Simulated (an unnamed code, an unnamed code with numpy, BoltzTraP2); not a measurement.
# Band extrema and thermoelectric coefficients of CdGeS2 (invented, alpha-NaFeO2 type), part 2 of 2

Aim: where do the bands of CdGeS2 (invented, alpha-NaFeO2 type) have their extrema, how heavy are electrons and holes, and what Seebeck coefficient follows?

unnamed code; DFT PBE, scalar-relativistic, plane waves, PAW.

So far. Step 5 (Band mesh and path): On this path the gap is indirect, 0.54 eV, with the valence top between Γ and S0 and the conduction bottom between T and H2. The least direct gap is 1.36 eV. Step 8 (Curvature at the band edges): The refined gap is 0.527 eV, 43 meV under the value on the ground-state mesh, which misses an extremum.

## (9) Boltzmann transport at constant relaxation time

The bands are interpolated by star functions and summed on a fine mesh. With rigid bands and one relaxation time τ, the Seebeck coefficient is free of τ and the conductivities scale with it.

This step: DFT PBE, scalar-relativistic, plane waves, PAW (unnamed code with numpy post-processing).

This step gave:

- hole density-of-states mass at 300 K: 2.68 m_e, all valleys
- electron density-of-states mass at 300 K: 0.933 m_e, all valleys; rough where light
- gap used: 0.5269 eV

Rigid bands, constant relaxation time; rows that the mesh does not resolve are left out; y agrees with x. Transport, by row, the first 40 of 48 rows:

```tsv
T (K)	doping (cm^-3, + holes)	mu - E_VBM (eV)	S x (uV/K)	S z (uV/K)	sigma/tau x (1/(Ω m s))	sigma/tau z (1/(Ω m s))	kappa_e/tau x (W/(m K s))	kappa_e/tau z (W/(m K s))	S² sigma/tau x (W/(m K² s))	S² sigma/tau z (W/(m K² s))	R_H, B along z (cm³/C)	Lorenz number (1e-8 V²/K²)	conductivity mass (m_e)	minority/majority carriers	mean S with tau ~ 1/DOS (uV/K)
300	-1.00e21	0.854	-34.4	-34	1.01e20	1.22e20	7.41e14	8.83e14	1.20e11	1.41e11	-0.00508	2.43	0.261	4.90e-16	-11.7
300	-3.00e20	0.6801	-68.2	-68.5	3.35e19	3.99e19	2.26e14	2.71e14	1.56e11	1.87e11	-0.0169	2.26	0.237	1.40e-12	-42.7
300	-1.00e20	0.5972	-126.6	-125.8	1.16e19	1.39e19	7.15e13	8.60e13	1.86e11	2.20e11	-0.0503	2.06	0.228	1.00e-10	-91.5
300	-3.00e19	0.5442	-213.5	-212.1	3.52e18	4.24e18	2.03e13	2.44e13	1.61e11	1.91e11	-0.167	1.92	0.225	2.60e-9	-170
300	-1.00e19	0.5092	-302.7	-300.9	1.18e18	1.42e18	6.60e12	7.98e12	1.08e11	1.29e11	-0.501	1.87	0.224	3.10e-8	-254.5
300	-3.00e18	0.4757	-404.4	-402.5	3.53e17	4.28e17	1.96e12	2.38e12	5.77e10	6.93e10	-1.67	1.85	0.224	3.70e-7	-354.1
300	-1.00e18	0.4466	-498.4	-496.5	1.18e17	1.43e17	6.53e11	7.90e11	2.92e10	3.52e10	-5.01	1.85	0.224	3.40e-6	-447.5
300	-1.00e17	0.3868	-696	-694.3	1.18e16	1.43e16	6.94e10	8.18e10	5.71e9	6.89e9	-50	1.94	0.223	3.50e-4	-645.2
300	1.00e17	0.181	831.1	830.9	8.09e15	5.61e15	5.11e10	3.92e10	5.59e9	3.88e9	24.6	2.16	0.388	3.50e-4	764.5
300	1.00e18	0.1214	633.9	634.5	8.08e16	5.61e16	4.51e11	3.19e11	3.25e10	2.26e10	2.47	1.87	0.388	3.50e-6	572.4
300	3.00e18	0.0929	539.4	540.1	2.42e17	1.68e17	1.35e12	9.54e11	7.05e10	4.90e10	0.823	1.87	0.389	3.90e-7	478.1
300	1.00e19	0.0613	436.2	436.9	8.06e17	5.60e17	4.51e12	3.18e12	1.53e11	1.07e11	0.247	1.87	0.389	3.40e-8	375.8
300	3.00e19	0.0316	343.2	343.9	2.41e18	1.67e18	1.35e13	9.55e12	2.84e11	1.98e11	0.0825	1.88	0.391	3.60e-9	284.9
300	1.00e20	-0.004	244.4	245.3	7.94e18	5.51e18	4.53e13	3.21e13	4.74e11	3.31e11	0.0249	1.91	0.395	2.70e-10	192.1
300	3.00e20	-0.0446	161.8	163.1	2.32e19	1.61e19	1.39e14	9.86e13	6.07e11	4.29e11	0.00832	2.01	0.406	1.90e-11	118
300	1.00e21	-0.1135	90.1	92.9	7.31e19	5.14e19	4.70e14	3.37e14	5.93e11	4.44e11	0.00245	2.15	0.428	3.90e-13	58.8
600	-1.00e21	0.8433	-71	-68.4	1.01e20	1.20e20	1.45e15	1.67e15	5.08e11	5.62e11	-0.00512	2.37	0.263	3.00e-8	-28.2
600	-3.00e20	0.6646	-125.8	-125.7	3.26e19	3.90e19	4.15e14	4.92e14	5.16e11	6.17e11	-0.0169	2.11	0.243	3.10e-6	-84.6
600	-1.00e20	0.5667	-202.2	-201.9	1.12e19	1.34e19	1.32e14	1.58e14	4.59e11	5.47e11	-0.0506	1.96	0.236	6.30e-5	-156.5
600	-3.00e19	0.489	-298.1	-297.8	3.41e18	4.08e18	4.07e13	4.77e13	3.03e11	3.62e11	-0.168	1.97	0.233	9.40e-4	-249.9
600	-1.00e19	0.4281	-383.1	-385.5	1.16e18	1.38e18	2.00e13	2.04e13	1.69e11	2.05e11	-0.493	2.73	0.231	0.0091	-339.5
600	-3.00e18	0.3686	-415.2	-442.8	3.96e17	4.65e17	2.56e13	2.05e13	6.83e10	9.11e10	-1.35	9.5	-	0.088	-424.4
600	-1.00e18	0.3309	-289.9	-382.1	2.27e17	2.50e17	3.97e13	3.15e13	1.91e10	3.65e10	-1.88	26.3	-	0.37	-449.9
600	-1.00e17	0.3081	-98.2	-246.2	1.87e17	1.90e17	4.74e13	4.00e13	1.80e9	1.15e10	-1.58	39.8	-	0.9	-426
600	1.00e17	0.3028	-42.9	-201.1	1.83e17	1.81e17	4.83e13	4.16e13	3.36e8	7.34e9	-1.41	42.1	-	0.9	-412.7
600	1.00e18	0.2801	203	34.6	1.87e17	1.66e17	4.72e13	4.52e13	7.72e9	1.99e8	-0.512	43	-	0.38	-307.3
600	3.00e18	0.2428	464.3	377.4	2.78e17	2.12e17	3.33e13	3.61e13	5.99e10	3.03e10	0.321	22.3	-	0.089	28.3
600	1.00e19	0.1845	507.1	497.6	7.60e17	5.42e17	1.87e13	1.89e13	1.95e11	1.34e11	0.222	4.55	0.414	0.0094	382.6
600	3.00e19	0.1273	430.2	432.2	2.23e18	1.58e18	2.60e13	2.08e13	4.13e11	2.94e11	0.0798	2.01	0.421	0.001	375.2
600	1.00e20	0.0621	329.9	333.3	7.38e18	5.21e18	7.52e13	5.55e13	8.03e11	5.79e11	0.0241	1.72	0.423	8.90e-5	285.7
600	3.00e20	-0.0032	239.2	243	2.18e19	1.55e19	2.23e14	1.63e14	1.25e12	9.14e11	0.00798	1.71	0.429	8.40e-6	200.8
600	1.00e21	-0.0939	146.2	150.4	7.01e19	5.03e19	7.38e14	5.42e14	1.50e12	1.14e12	0.00231	1.77	0.444	4.40e-7	122.8
900	-1.00e21	0.8254	-105.5	-100.2	9.93e19	1.17e20	2.07e15	2.30e15	1.11e12	1.17e12	-0.00516	2.27	0.268	1.70e-5	-48
900	-3.00e20	0.6366	-172.7	-170.8	3.18e19	3.78e19	6.21e14	7.02e14	9.48e11	1.10e12	-0.017	2.13	0.25	6.30e-4	-118.6
900	-1.00e20	0.5194	-249.3	-250	1.10e19	1.31e19	2.56e14	2.70e14	6.83e11	8.18e11	-0.0499	2.48	0.243	0.0085	-198.6
900	-3.00e19	0.4211	-290.3	-310.4	3.82e18	4.46e18	2.54e14	2.14e14	3.22e11	4.30e11	-0.135	6.62	-	0.092	-280.5
900	-1.00e19	0.3637	-204.7	-272.7	2.24e18	2.46e18	3.68e14	3.00e14	9.36e10	1.83e11	-0.186	16.6	-	0.39	-309.5
900	-3.00e18	0.3379	-106.6	-205.8	1.92e18	2.00e18	4.19e14	3.54e14	2.18e10	8.45e10	-0.17	22.7	-	0.75	-303.3
900	-1.00e18	0.3302	-70.4	-178	1.86e18	1.90e18	4.30e14	3.69e14	9.23e9	6.02e10	-0.159	24.3	-	0.91	-297.2
900	-1.00e17	0.3267	-53.3	-164.3	1.84e18	1.86e18	4.34e14	3.76e14	5.23e9	5.02e10	-0.152	24.9	-	0.99	-293.8
```

Mean of the diagonal. Table of Seebeck coefficient by p-type doping:

```tsv
p-type doping (cm^-3)	300 K (μV/K)	600 K (μV/K)	900 K (μV/K)
1.0e17	831	-95.6	-86.6
1.0e18	634	147	-70.1
3.0e18	540	435	-32
1.0e19	436	504	101
3.0e19	343	431	312
1.0e20	245	331	354
3.0e20	162	240	279
1.0e21	91	148	181
```

Table of density of states by energy, zero at the valence-band maximum; read off at these points:

energy (eV), density of states (states/eV/cell) and a bar:
```
    -1.50       3.22 ##############################
    -1.40       2.93 ###########################
    -1.30       2.16 ####################
    -1.20       0.97 #########
    -1.10       0.94 #########
    -1.00       0.99 #########
    -0.90       1.02 #########
    -0.80       1.05 ##########
    -0.70       1.14 ###########
    -0.60       1.30 ############
    -0.50       1.31 ############
    -0.40       1.35 #############
    -0.30       1.44 #############
    -0.20       1.53 ##############
    -0.16       1.59 ###############
    -0.10       0.95 #########
     0.00       0.04 
     0.10       0.00 
     0.20       0.00 
     0.30       0.00 
     0.40       0.00 
     0.50       0.00 
     0.60       0.17 ##
     0.70       0.28 ###
     0.80       0.37 ###
     0.90       0.50 #####
     1.00       0.68 ######
     1.10       0.91 ########
     1.20       1.08 ##########
     1.30       1.40 #############
     1.40       1.85 #################
     1.50       2.25 #####################
     1.58       2.40 ######################
     1.60       2.33 ######################
     1.70       2.08 ###################
     1.80       1.82 #################
     1.90       1.62 ###############
     2.00       1.33 ############
```

The hot, lightly doped rows show conduction by both carriers. Its onset is set by the gap, which a semilocal level does not get right.

Settings: bands on 18×18×18 points, 3241 star functions (5 a point), sums on 120×120×120; no shift of the gap.

The thermal density-of-states mass of electrons, 0.93 mₑ, differs from 0.73 mₑ from the curvature and the valley count: further valleys within a few kT add their states.

## (10) The same bands in BoltzTraP2

BoltzTraP2 reads the same dense bands, as an independent check.

This step: DFT PBE, scalar-relativistic, plane waves, PAW; rigid bands, constant relaxation time (BoltzTraP2 26.3.1).

Launch:

```
btp2 -vv -n 2 interpolate -m 5 -e -0.1 -E 0.1 boltztrap.boltztrap
btp2 -vv -n 2 integrate interpolation.bt2 250:800:250
```

The job ended after 4 s (2 threads of AMD EPYC 9R45, shared host; peak memory 0.97 GiB).

Resolved: 1.6 or more steps of the interpolation mesh to the thermal or Fermi wavevector, and some 400 points in the thermal shell; interpolated between the rows of .condtens and .halltens to the stated doping; y agrees with x. Transport, by row:

```tsv
T (K)	doping (cm^-3, + holes)	mu - E_VBM (eV)	S x (uV/K)	S z (uV/K)	sigma/tau x (1/(Ω m s))	sigma/tau z (1/(Ω m s))	kappa_e/tau x (W/(m K s))	kappa_e/tau z (W/(m K s))	R_H xyz, B along z (cm³/C)	resolved by the mesh
250	-1.00e21	0.8552	-27.4	-29.5	1.02e20	1.22e20	6.08e14	7.27e14	-0.00502	no
250	-3.00e20	0.6815	-58.9	-57.7	3.40e19	4.02e19	1.90e14	2.31e14	-0.0167	no
250	-1.00e20	0.6005	-111.1	-108.8	1.18e19	1.41e19	6.00e13	7.41e13	-0.05	no
250	-3.00e19	0.551	-192.6	-190.9	3.51e18	4.32e18	1.79e13	2.10e13	-0.168	no
250	-1.00e19	0.5201	-275.7	-277.8	1.20e18	1.45e18	5.95e12	6.83e12	-0.494	no
250	-1.00e18	0.4672	-469	-471.8	1.22e17	1.46e17	5.86e11	6.78e11	-4.88	no
250	1.00e18	0.0946	607.6	607.2	8.19e16	5.68e16	3.86e11	2.72e11	2.46	no
250	1.00e19	0.0443	410.4	410.1	8.17e17	5.67e17	3.87e12	2.73e12	0.246	no
250	3.00e19	0.0191	318	318	2.44e18	1.69e18	1.16e13	8.16e12	0.0822	no
250	1.00e20	-0.012	221.2	221.8	8.03e18	5.56e18	3.88e13	2.72e13	0.0248	no
250	3.00e20	-0.0492	141.6	142.3	2.34e19	1.62e19	1.19e14	8.38e13	0.00834	no
250	1.00e21	-0.1159	77.3	79.7	7.31e19	5.12e19	4.10e14	2.92e14	0.00249	no
500	-1.00e21	0.8478	-58.7	-57.4	1.01e20	1.20e20	1.22e15	1.42e15	-0.00511	yes
500	-3.00e20	0.6711	-107.5	-107.8	3.30e19	3.94e19	3.51e14	4.20e14	-0.0168	no
500	-1.00e20	0.5792	-181	-180.1	1.14e19	1.37e19	1.11e14	1.34e14	-0.0503	no
500	-3.00e19	0.5103	-275.8	-274.6	3.46e18	4.16e18	3.26e13	3.91e13	-0.168	no
500	-1.00e19	0.458	-366.8	-366	1.16e18	1.40e18	1.13e13	1.33e13	-0.501	no
500	-1.00e18	0.3592	-501.1	-523.8	1.29e17	1.52e17	6.43e12	5.15e12	-4.29	no
500	1.00e18	0.2379	567.3	490.2	8.86e16	6.59e16	8.42e12	9.28e12	1.35	yes
500	1.00e19	0.141	502.3	503.9	7.60e17	5.32e17	7.55e12	5.91e12	0.244	yes
500	3.00e19	0.0927	409.8	412.5	2.27e18	1.59e18	2.02e13	1.48e13	0.0819	yes
500	1.00e20	0.0375	308.3	311.3	7.53e18	5.28e18	6.66e13	4.84e13	0.0245	yes
500	3.00e20	-0.0193	219.3	222.6	2.22e19	1.56e19	2.00e14	1.45e14	0.00815	yes
500	1.00e21	-0.1017	131	135.1	7.10e19	5.06e19	6.63e14	4.83e14	0.00237	yes
750	-1.00e21	0.8354	-88.8	-84.9	9.99e19	1.18e20	1.78e15	2.01e15	-0.00515	yes
750	-3.00e20	0.6521	-150.1	-149.2	3.22e19	3.85e19	5.13e14	5.97e14	-0.0169	yes
750	-1.00e20	0.5448	-229.6	-229	1.11e19	1.32e19	1.72e14	1.99e14	-0.0505	yes
750	-3.00e19	0.4544	-316.5	-319.8	3.44e18	4.10e18	8.15e13	8.12e13	-0.162	yes
750	-1.00e19	0.3867	-332	-361.6	1.36e18	1.59e18	1.04e14	8.49e13	-0.377	yes
750	-1.00e18	0.3264	-126.2	-239.3	7.51e17	7.84e17	1.67e14	1.40e14	-0.44	no
750	1.00e18	0.3076	2.4	-135.6	7.03e17	6.87e17	1.77e14	1.57e14	-0.329	no
750	1.00e19	0.2467	362.9	274	9.67e17	7.62e17	1.34e14	1.43e14	0.0525	yes
750	3.00e19	0.1821	427.4	412.9	2.24e18	1.62e18	7.89e13	8.20e13	0.0668	yes
750	1.00e20	0.1026	351.7	354.1	7.17e18	5.12e18	1.00e14	8.13e13	0.0231	yes
750	3.00e20	0.024	261.8	265.9	2.12e19	1.52e19	2.57e14	1.91e14	0.00771	yes
750	1.00e21	-0.0802	165	169.4	6.84e19	4.96e19	8.39e14	6.20e14	0.00222	yes
```

## (11) Outcome

```yaml
gap: 0.527 eV, indirect
valence_band_maximum: Γ–S0 at 0.60
conduction_band_minimum: k = (0.26, 0.5, 0.74)
electron_masses_m: 0.16, 0.193, 0.349
electron_valleys: 6
hole_masses_m: 0.142, 0.62, 1.52
hole_valleys: 6
seebeck_coefficient_at_300_k_n_type_1e19_cm_minus3_x_y_z: -303, -303, -301 µV/K
seebeck_coefficient_at_300_k_p_type_1e19_cm_minus3_x_y_z: 436, 436, 437 µV/K
```

**Reading.** CdGeS2 (invented, alpha-NaFeO2 type) has an indirect gap of 0.53 eV at this level, from Γ–S0 at 0.60 to k = (0.26, 0.5, 0.74), with conductivity masses of 0.21 mₑ (from the curvature) for electrons and 0.32 mₑ for holes. The conduction valley is anisotropic: its heaviest mass is 2.2 times its lightest. A second conduction valley lies only 0.012 eV higher, about kT at 300 K or less and within the error of the functional, so it shares the electrons and the place of the minimum is not settled. At 1e20 cm⁻³ and 300 K the power factor over τ is larger for holes, by a factor of 2.2; equal relaxation times are assumed, which favours heavy bands. At low doping and high temperature, carriers excited across this gap cut the Seebeck coefficient and raise the Lorenz number. Between 1e17 and 1e18 cm⁻³ the Seebeck coefficient of holes falls by 197 µV/K, the (k/e) ln 10 = 198 µV/K a decade of a non-degenerate gas. Semilocal functionals usually give gaps that are too small, and light masses that are too light along with them. Spin–orbit coupling is left out, which can shift and split bands of the heavier elements. The structure was built on a prototype and is not known to exist; its stability against other structures was not tested. A zone-centre mode is imaginary: this structure is unstable and would distort.

[Launcher and loader lines and one remark on files are left out of these logs.]

[Logs are printed without paths, hosts, clocks, repeated set-up lines and the standing remarks that a program may print on its own settings, such as how far it seeks lower states.]

[Hosts, paths, dates, database ids (printed as entryN), source tags and the programs' standing remarks are cut or masked in the printed files.]
